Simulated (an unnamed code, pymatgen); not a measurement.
**Indexing a powder pattern**

The list is the powder pattern of one crystalline phase, taken with neutrons of λ = 1.1545 Å (absorption by B left out). Its formula is BPW2.

Simulated with pymatgen: kinematic powder neutron diffraction, constant wavelength, bound coherent scattering lengths of natural elements, Lorentz factor 1/(sin² θ cos θ), nuclear scattering alone; isotropic B of 0.57 Å² (W), 1.09 Å² (P) and 1.83 Å² (B). In this Laue class inequivalent planes fall at the same angle; a line is named by one strong member, which may differ between radiations. Listed are lines of intensity 0.5 or more between 2° and 70°.

```
2θ (°)   d (Å)      I
11.105  5.9661    8.7
22.315  2.9831    1.5
24.261  2.7470    0.6
28.300  2.3613  100.0
30.486  2.1956    8.3
33.748  1.9887    5.4
35.725  1.8819   10.0
38.683  1.7429   34.7
42.159  1.6050   49.0
43.734  1.5499    2.8
45.112  1.5049    4.8
45.538  1.4915    3.8
48.211  1.4134    1.0
48.544  1.4043    8.6
51.555  1.3274   27.8
52.912  1.2957    3.1
55.056  1.2490   13.2
55.793  1.2338    7.8
56.419  1.2212    3.7
57.864  1.1932    1.8
58.540  1.1807   13.8
59.601  1.1615    7.6
63.448  1.0978    1.9
63.787  1.0926   10.2
66.214  1.0568    4.4
67.592  1.0378    1.0
68.713  1.0229   29.6
69.860  1.0082    4.0
```

Q: What are the crystal system, the lattice parameters and the possible space groups?

The lines index on hexagonal axes, where 1/d² = 4(h² + hk + k²)/(3a²) + l²/c². Least squares over the listed lines gives 4/(3a²) = 0.129403 and 1/c² = 0.003122 Å⁻².

| 2θ (°) | 1/d² obs | hkl | 1/d² calc |
| --- | --- | --- | --- |
| 11.105 | 0.02810 | 003 | 0.02809 |
| 22.315 | 0.11237 | 006 | 0.11238 |
| 24.261 | 0.13252 | 101 | 0.13252 |
| 28.300 | 0.17935 | 104 | 0.17935 |
| 30.486 | 0.20744 | 015 | 0.20744 |
| 33.748 | 0.25285 | 009 | 0.25285 |
| 35.725 | 0.28235 | 107 | 0.28236 |
| 38.683 | 0.32919 | 018 | 0.32918 |
| 42.159 | 0.38821 | 110 | 0.38821 |
| 43.734 | 0.41631 | 113 | 0.41630 |
| 45.112 | 0.44157 | 1 0 10 | 0.44156 |
| 45.538 | 0.44950 | 0 0 12 | 0.44951 |
| 48.211 | 0.50059 | 116 | 0.50059 |
| 48.544 | 0.50711 | 0 1 11 | 0.50711 |
| 51.555 | 0.56755 | 024 | 0.56756 |
| 52.912 | 0.59565 | 205 | 0.59565 |
| 55.056 | 0.64106 | 119 | 0.64106 |
| 55.793 | 0.65695 | 1 0 13 | 0.65695 |
| 56.419 | 0.67056 | 027 | 0.67057 |
| 57.864 | 0.70235 | 0 0 15 | 0.70235 |
| 58.540 | 0.71739 | 208 | 0.71739 |
| 59.601 | 0.74123 | 0 1 14 | 0.74123 |
| 63.448 | 0.82977 | 0 2 10 | 0.82977 |
| 63.787 | 0.83773 | 1 1 12 | 0.83772 |
| 66.214 | 0.89533 | 2 0 11 | 0.89532 |
| 67.592 | 0.92852 | 1 0 16 | 0.92853 |
| 68.713 | 0.95577 | 214 | 0.95577 |
| 69.860 | 0.98387 | 125 | 0.98386 |

Cell: a = 3.2099 Å, c = 17.8984 Å; volume 159.7 Å³.

All indices obey -h+k+l=3n, so the lattice is rhombohedrally centred (R). The space group sets no further condition on zones or rows. Absences alone leave R3, R-3, R32, R3m and R-3m; intensities must choose among them.

In the model, 3 formula units of BPW2 fill the cell, 13.3 Å³ a site, density 12.77 g/cm³.

Structure used (BPW₂, R-3m (no. 166)):

```csv
site,atom,x,y,z
6c,W,1/3,2/3,0.9367
3b,P,2/3,1/3,5/6
3a,B,0,0,0
```

The structure is made up (other elements in a known structure type) and was relaxed with DFT (PBE) in that symmetry; it need not be stable.

Run times and hardware (BPW2), all on 4 threads of Arm Neoverse V2, shared host:

| program | run | level | atoms | k-mesh | cutoff | wall time |
| --- | --- | --- | --- | --- | --- | --- |
| pymatgen | neutron powder pattern | – | – | – | – | 1.2 s |
| unnamed code | cell relaxation | PBE | 4 | 9×9×9 | 420 eV | 10 s |

[Logs are printed without paths, hosts, clocks, repeated set-up lines and the standing remarks that a program may print on its own settings, such as how far it seeks lower states.]

[A formula made up here can match a known compound.]
